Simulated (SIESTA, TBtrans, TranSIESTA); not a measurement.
# Green-function transport: Al chain with one bond drawn out by 0.5 Å, part 2 of 2

Aim: the current through Al chain with one bond drawn out by 0.5 Å as the bias grows, with the potential solved under bias. The current runs along the third cell vector; the first and last atoms are layers of the leads.

SIESTA 5.4.2, TranSIESTA 5.4.2 and TBtrans 5.4.2; LDA, numerical atomic orbitals (DZP), PseudoDojo norm-conserving files converted to PSML; Green functions with half-infinite leads (the session's first sound run).

So far, transmission at the Fermi level: step 4 (T(E) at 0 V) 1.70; step 6 (bias 0.2 V) 1.70; step 8 (bias 0.4 V) 1.44.

**9. The open system under bias, bias 0.6 V**

This step: LDA, numerical atomic orbitals (DZP), PseudoDojo norm-conserving files converted to PSML; open system by non-equilibrium Green functions (TranSIESTA 5.4.2).

The bias moves on to 0.6 V from the last converged density.

File DEV.fdf:

```
SystemLabel DEV
NumberOfAtoms 12
NumberOfSpecies 1
%block ChemicalSpeciesLabel
  1 13 Al
%endblock ChemicalSpeciesLabel
LatticeConstant 1.0 Ang
%block LatticeVectors
  9.000000 0.000000 0.000000
  0.000000 9.000000 0.000000
  0.000000 0.000000 29.300000
%endblock LatticeVectors
AtomicCoordinatesFormat Ang
%block AtomicCoordinatesAndAtomicSpecies
  4.500000 4.500000 1.200000 1
  4.500000 4.500000 3.600000 1
  4.500000 4.500000 6.000000 1
  4.500000 4.500000 8.400000 1
  4.500000 4.500000 10.800000 1
  4.500000 4.500000 13.200000 1
  4.500000 4.500000 16.100000 1
  4.500000 4.500000 18.500000 1
  4.500000 4.500000 20.900000 1
  4.500000 4.500000 23.300000 1
  4.500000 4.500000 25.700000 1
  4.500000 4.500000 28.100000 1
%endblock AtomicCoordinatesAndAtomicSpecies
XC.Functional LDA
XC.Authors PW92
PAO.BasisSize DZP
PAO.EnergyShift 0.01 Ry
PAO.SplitNorm 0.15
Mesh.Cutoff 250 Ry
ElectronicTemperature 300 K
Spin non-polarized
MaxSCFIterations 120
SCF.MustConverge true
SCF.DM.Tolerance 0.002
SCF.H.Tolerance 0.03 eV
TS.SCF.DM.Tolerance 0.0001
TS.SCF.H.Tolerance 3.675e-04 Ry
SCF.Mixer.Method Pulay
SCF.Mixer.Weight 0.1
SCF.Mixer.History 4
WriteMullikenPop 1
%block kgrid.MonkhorstPack
  1 0 0 0.0
  0 1 0 0.0
  0 0 6 0.0
%endblock kgrid.MonkhorstPack
%block TS.Elecs
  Left
  Right
%endblock TS.Elecs
%block TS.Elec.Left
  HS ELEC.TSHS
  DM-init bulk
  chemical-potential Left
  semi-inf-direction -A3
  electrode-position 1
  bulk true
  Eta 0.0001 eV
  Out-of-core true
  tbt.Out-of-core false
%endblock TS.Elec.Left
%block TS.Elec.Right
  HS ELEC.TSHS
  DM-init bulk
  chemical-potential Right
  semi-inf-direction +A3
  electrode-position end -1
  bulk true
  Eta 0.0001 eV
  Out-of-core true
  tbt.Out-of-core false
%endblock TS.Elec.Right
%block TS.ChemPots
  Left
  Right
%endblock TS.ChemPots
%block TS.ChemPot.Left
  mu V/2
  contour.eq
    begin
      C-Left
      T-Left
    end
%endblock TS.ChemPot.Left
%block TS.Contour.C-Left
  part circle
  from -30.0 eV + V/2 to -10 kT + V/2
  points 25
  method g-legendre
%endblock TS.Contour.C-Left
%block TS.Contour.T-Left
  part tail
  from prev to inf
  points 10
  method g-fermi
%endblock TS.Contour.T-Left
%block TS.ChemPot.Right
  mu -V/2
  contour.eq
    begin
      C-Right
      T-Right
    end
%endblock TS.ChemPot.Right
%block TS.Contour.C-Right
  part circle
  from -30.0 eV - V/2 to -10 kT - V/2
  points 25
  method g-legendre
%endblock TS.Contour.C-Right
%block TS.Contour.T-Right
  part tail
  from prev to inf
  points 10
  method g-fermi
%endblock TS.Contour.T-Right
TS.Elecs.Neglect.Principal true
TS.Contours.Eq.Pole 2.5 eV
%block TS.Contours.nEq
  neq
%endblock TS.Contours.nEq
%block TS.Contour.nEq.neq
  part line
  from -|V|/2 - 5 kT to |V|/2 + 5 kT
  delta 0.02 eV
  method mid-rule
%endblock TS.Contour.nEq.neq
SaveElectrostaticPotential true
DM.UseSaveDM true
SolutionMethod transiesta
TS.Voltage 0.6 eV
TS.SCF.dQ.Converge false
TS.Contours.nEq.Eta 0.005 eV
```

On the command line:

```
> OMP_NUM_THREADS=1 mpirun -n 2 siesta DEV.fdf > main.scf0.6.out
```

Wall time 20 s (2 MPI ranks of Arm Neoverse V2, shared host); peak memory 0.69 GiB.

Electrostatic, mean over the points within 1.5 Å of the atoms' projections. Table of potential energy less that at 0 V, bias 0.6 V by z:

```
z (Å)  potential energy less that at 0 V, bias 0.6 V (eV)
    0                                               0.300
    1                                               0.274
    2                                               0.243
    3                                               0.209
    4                                               0.173
    5                                               0.139
    6                                               0.116
    7                                               0.133
    8                                               0.211
    9                                               0.139
   10                                              -0.246
   11                                              -0.473
   12                                              -0.220
   13                                             -0.0251
   14                                             -0.0811
   15                                             -0.0994
   16                                              -0.197
   17                                              -0.272
   18                                              -0.262
   19                                              -0.310
   20                                              -0.298
   21                                              -0.297
   22                                              -0.273
   23                                              -0.249
   24                                              -0.239
   25                                              -0.239
   26                                              -0.246
   27                                              -0.257
   28                                              -0.274
   29                                              -0.295
```

The open region is not held to a fixed charge; it ends 0.058 electron under neutrality, which can shift levels. The potential overshoots the leads' levels inside the junction.

**10. Transmission and current under bias, bias 0.6 V**

This step: LDA, numerical atomic orbitals (DZP), PseudoDojo norm-conserving files converted to PSML; open system by non-equilibrium Green functions (TBtrans 5.4.2).

File TBT.fdf:

```
TS.Voltage 0.6 eV
%block TBT.k
  1 0 0 0.0
  0 1 0 0.0
  0 0 1 0.0
%endblock TBT.k
%block TBT.Contour.line
  from -2.0125 eV to 2.0125 eV
  delta 0.025 eV
  method mid-rule
%endblock TBT.Contour.line
TBT.T.Bulk true
TBT.DOS.Gf true
TBT.T.Eig 3
TBT.Elecs.Eta 0.0001 eV
TBT.DOS.A true
TBT.Current.Orb true
%include DEV.fdf
```

On the command line:

```
> OMP_NUM_THREADS=1 mpirun -n 2 tbtrans TBT.fdf > main.tbt0.6.out
```

The job ended after 1.7 s (2 MPI ranks; peak memory 0.19 GiB).

One spin; bias 0.6 V; set to 0 where a lead has no channel. Transmission against energy, zero at the mean Fermi level:

```csv
energy (eV),transmission
-2.000,0.978
-1.800,0.964
-1.600,0.648
-1.400,0
-1.200,0
-1.000,0
-0.800,0
-0.600,0
-0.400,0
-0.200,0
0.000,0.764
0.200,1.06
0.400,1.22
0.600,1.37
0.800,1.50
1.000,1.60
1.200,2.04
1.400,2.29
1.600,2.40
1.800,2.47
2.000,2.51
```

The current is 26.6 μA for both spins, so I/V is 0.573 G0. TBtrans prints one spin, half of that. It rests on the potential of the step before, which overshoots the leads' levels, so it shares that doubt.

**11. The open system under bias, bias 0.8 V**

This step: LDA, numerical atomic orbitals (DZP), PseudoDojo norm-conserving files converted to PSML; open system by non-equilibrium Green functions (TranSIESTA 5.4.2).

The bias moves on to 0.8 V from the last converged density.

Edit DEV.fdf of step 9 so:

```diff
@@ -134,3 +134,3 @@
 SolutionMethod transiesta
-TS.Voltage 0.6 eV
+TS.Voltage 0.8 eV
 TS.SCF.dQ.Converge false
```

On the command line:

```
> OMP_NUM_THREADS=1 mpirun -n 2 siesta DEV.fdf > main.scf0.8.out
```

The job ended after 17 s (2 MPI ranks; peak memory 0.76 GiB).

Electrostatic, mean over the points within 1.5 Å of the atoms' projections. The potential energy less that at 0 V, bias 0.8 V by z:

```
z (Å)  potential energy less that at 0 V, bias 0.8 V (eV)
    0                                               0.400
    1                                               0.366
    2                                               0.327
    3                                               0.283
    4                                               0.237
    5                                               0.194
    6                                               0.166
    7                                               0.195
    8                                               0.295
    9                                               0.167
   10                                              -0.354
   11                                              -0.702
   12                                              -0.402
   13                                              -0.136
   14                                              -0.170
   15                                              -0.181
   16                                              -0.285
   17                                              -0.377
   18                                              -0.369
   19                                              -0.424
   20                                              -0.402
   21                                              -0.397
   22                                              -0.369
   23                                              -0.338
   24                                              -0.326
   25                                              -0.325
   26                                              -0.332
   27                                              -0.346
   28                                              -0.367
   29                                              -0.393
```

The open region is not held to a fixed charge; it ends 0.078 electron under neutrality, which can shift levels. The potential overshoots the leads' levels inside the junction.

**12. Transmission and current under bias, bias 0.8 V**

This step: LDA, numerical atomic orbitals (DZP), PseudoDojo norm-conserving files converted to PSML; open system by non-equilibrium Green functions (TBtrans 5.4.2).

Edit TBT.fdf of step 10 so:

```diff
@@ -1,2 +1,2 @@
-TS.Voltage 0.6 eV
+TS.Voltage 0.8 eV
 %block TBT.k
```

On the command line:

```
> OMP_NUM_THREADS=1 mpirun -n 2 tbtrans TBT.fdf > main.tbt0.8.out
```

Run time: 1.7 s. Hardware: 2 MPI ranks; peak memory 0.19 GiB.

One spin; bias 0.8 V; set to 0 where a lead has no channel. Transmission against energy, zero at the mean Fermi level:

```
energy (eV)  transmission
     -2.000         0.980
     -1.900         0.958
     -1.800         0.893
     -1.700         0.611
     -1.600             0
     -1.500             0
     -1.400             0
     -1.300             0
     -1.200             0
     -1.100             0
     -1.000             0
     -0.900             0
     -0.800             0
     -0.700             0
     -0.600             0
     -0.500             0
     -0.400             0
     -0.300             0
     -0.200             0
     -0.100             0
      0.000             0
      0.100         0.617
      0.200         0.850
      0.300          1.01
      0.400          1.14
      0.500          1.26
      0.600          1.37
      0.700          1.46
      0.800          1.54
      0.900          1.61
      1.000          1.66
      1.100          1.71
      1.200          1.74
      1.300          2.16
      1.400          2.30
      1.500          2.38
      1.600          2.43
      1.700          2.47
      1.800          2.50
      1.900          2.51
      2.000          2.52
```

The current is 24.1 μA for both spins, so I/V is 0.389 G0. TBtrans prints one spin, half of that. It rests on the potential of the step before, which overshoots the leads' levels, so it shares that doubt.

**13. Self-consistent junction under bias, bias 1 V**

This step: LDA, numerical atomic orbitals (DZP), PseudoDojo norm-conserving files converted to PSML; open system by non-equilibrium Green functions (TranSIESTA 5.4.2).

The bias moves on to 1 V from the last converged density.

Edit DEV.fdf of step 11 so:

```diff
@@ -134,3 +134,3 @@
 SolutionMethod transiesta
-TS.Voltage 0.8 eV
+TS.Voltage 1.0 eV
 TS.SCF.dQ.Converge false
```

On the command line:

```
> OMP_NUM_THREADS=1 mpirun -n 2 siesta DEV.fdf > main.scf1.out
```

Elapsed: 19 s, on 2 MPI ranks; peak memory 0.77 GiB.

Electrostatic, mean over the points within 1.5 Å of the atoms' projections. Potential energy less that at 0 V, bias 1 V against z:

z (Å), potential energy less that at 0 V, bias 1 V (eV) and a bar from the least value:
```
        0      0.501 ##############################
        1      0.460 #############################
        2      0.414 ############################
        3      0.363 ###########################
        4      0.309 ##########################
        5      0.259 #########################
        6      0.230 ########################
        7      0.271 #########################
        8      0.391 ############################
        9      0.206 ########################
       10     -0.427 ##########
       11     -0.895 
       12     -0.570 #######
       13     -0.237 ##############
       14     -0.255 ##############
       15     -0.260 ##############
       16     -0.372 ###########
       17     -0.475 #########
       18     -0.463 #########
       19     -0.528 ########
       20     -0.504 ########
       21     -0.499 #########
       22     -0.465 #########
       23     -0.429 ##########
       24     -0.414 ##########
       25     -0.412 ##########
       26     -0.420 ##########
       27     -0.437 ##########
       28     -0.461 #########
       29     -0.492 #########
```

The open region is not held to a fixed charge; it ends 0.093 electron under neutrality, which can shift levels. The potential overshoots the leads' levels inside the junction.

**14. Comparing the runs**

The runs compared:

| bias (V) | excess charge of the open region (e) |
| --- | --- |
| 0.2 | -0.00162 |
| 0.4 | -0.0234 |
| 0.6 | -0.0577 |
| 0.8 | -0.0778 |
| 1 | -0.0929 |

The potential energy less that at 0 V (0.2) oscillates, so the rows of the table below give means over windows of 5.19 Å about each position, cut where the curve ends. Its maxima inside the range that stand out by 2 % of the span (Å: eV): 8.5: 0.0891, 12.7: 0.0603, 15.0: -8.2e-5, 17.9: -0.0368, 23.4: -0.0779. Its minima: 6.2: 0.0715, 11.2: 0.0178, 14.3: -0.00518, 16.7: -0.0651, 20.7: -0.0948.

The runs together. Potential energy less that at 0 V against z; means over each step:

```
z (Å)  0.2 (eV)  0.4 (eV)  0.6 (eV)  0.8 (eV)  1 (eV)
 2.60    0.0865     0.156     0.221     0.298   0.381
 7.79    0.0739    0.0929    0.0827     0.111   0.155
12.97    0.0222   -0.0195    -0.183    -0.320  -0.444
18.16   -0.0598    -0.144    -0.270    -0.374  -0.471
23.35   -0.0827    -0.166    -0.256    -0.347  -0.439
28.54   -0.0924    -0.180    -0.268    -0.360  -0.453
```

**15. Transmission and current under bias, bias 1 V**

This step: LDA, numerical atomic orbitals (DZP), PseudoDojo norm-conserving files converted to PSML; open system by non-equilibrium Green functions (TBtrans 5.4.2).

Edit TBT.fdf of step 12 so:

```diff
@@ -1,2 +1,2 @@
-TS.Voltage 0.8 eV
+TS.Voltage 1.0 eV
 %block TBT.k
```

On the command line:

```
> OMP_NUM_THREADS=1 mpirun -n 2 tbtrans TBT.fdf > main.tbt1.out
```

The job ended after 1.7 s (2 MPI ranks; peak memory 0.2 GiB).

One spin; bias 1 V; set to 0 where a lead has no channel. The transmission by energy, zero at the mean Fermi level:

energy (eV), transmission and a bar:
```
   -2.000       0.95 ###########
   -1.900       0.88 ##########
   -1.800       0.58 #######
   -1.700       0.00 
   -1.600       0.00 
   -1.500       0.00 
   -1.400       0.00 
   -1.300       0.00 
   -1.200       0.00 
   -1.100       0.00 
   -1.000       0.00 
   -0.900       0.00 
   -0.800       0.00 
   -0.700       0.00 
   -0.600       0.00 
   -0.500       0.00 
   -0.400       0.00 
   -0.300       0.00 
   -0.200       0.00 
   -0.100       0.00 
    0.000       0.00 
    0.100       0.00 
    0.200       0.62 #######
    0.300       0.90 ###########
    0.400       1.10 #############
    0.500       1.26 ###############
    0.600       1.40 #################
    0.700       1.52 ##################
    0.800       1.61 ###################
    0.900       1.69 ####################
    1.000       1.74 #####################
    1.100       1.78 #####################
    1.200       1.80 #####################
    1.300       1.80 #####################
    1.400       2.24 ###########################
    1.500       2.36 ############################
    1.600       2.43 #############################
    1.700       2.47 #############################
    1.800       2.50 ##############################
    1.900       2.51 ##############################
    2.000       2.53 ##############################
```

The current is 25.6 μA for both spins, so I/V is 0.330 G0. TBtrans prints one spin, half of that. It rests on the potential of the step before, which overshoots the leads' levels, so it shares that doubt.

**16. The series together**

Results by setting:

```
bias (V)  current (A, both spins)
     0.2                  2.64e-5
     0.4                  4.09e-5
     0.6                  2.66e-5
     0.8                  2.41e-5
       1                  2.56e-5
```

The runs together. Transmission against energy, zero at the mean Fermi level:

```
energy (eV)    0.2    0.4    0.6    0.8       1
     -2.000  0.951  0.956  0.978  0.980   0.952
     -1.800  0.966  0.965  0.964  0.893   0.585
     -1.600  0.972  0.924  0.648      0       0
     -1.400  0.780      0      0      0       0
     -1.200      0      0      0      0       0
     -1.000      0      0      0      0       0
     -0.800      0      0      0      0  1.8e-5
     -0.600      0      0      0      0       0
     -0.400      0      0      0      0       0
     -0.225   1.80      0      0      0       0
     -0.200   1.79      0      0      0       0
      0.000   1.70   1.44  0.764      0       0
      0.200   1.64   1.42   1.06  0.850   0.622
      0.400   1.60   1.44   1.22   1.14    1.10
      0.600   1.57   1.47   1.37   1.37    1.40
      0.800   1.56   1.51   1.50   1.54    1.61
      1.000   1.87   1.55   1.60   1.66    1.74
      1.200   2.08   2.07   2.04   1.74    1.80
      1.400   2.19   2.23   2.29   2.30    2.24
      1.600   2.27   2.32   2.40   2.43    2.43
      1.800   2.34   2.39   2.47   2.50    2.50
      2.000   2.39   2.44   2.51   2.52    2.53
```

**17. The I-V curve**

This step: LDA, numerical atomic orbitals (DZP), PseudoDojo norm-conserving files converted to PSML; open system by non-equilibrium Green functions (SIESTA post-processed).

The currents of all voltages are gathered, beside the estimate that a fixed zero-bias T(E) would give.

The current through one cell, both spins by bias:

```csv
bias (V),self-consistent (μA),from the zero-bias transmission (μA)
0.000,0,0
0.200,26.4,26.3
0.400,40.9,52.3
0.600,26.6,77.0
0.800,24.1,95.9
1.000,25.6,109
```

**18. Results**

- conductance, first run: 1.70 G₀
- current at 1 V, first run: 25.6 μA

What this shows: The junction conducts 1.70 G0 at zero bias and carries 25.6 μA at 1 V. The junction passes 85 % of what the lead's channels allow. At 1 V the self-consistent current is 0.23 times what the zero-bias transmission gives. The current falls with rising bias somewhere in the sweep (negative differential resistance); finite bands of thin leads often cause that. Under bias the potential overshoots the leads' levels inside the junction. The geometry stands as built, unrelaxed; at zero bias the first case bears forces up to 1.8 eV/Å on atoms away from the electrode layers. The leads are evenly spaced chains of single atoms, an idealisation: real ones can dimerise or buckle, and some carry moments.

[Logs are printed without paths, hosts, clocks, repeated set-up lines and the standing remarks that a program may print on its own settings, such as how far it seeks lower states.]

[Hosts, paths, dates, database ids (printed as entryN), source tags and the programs' standing remarks are cut or masked in the printed files.]
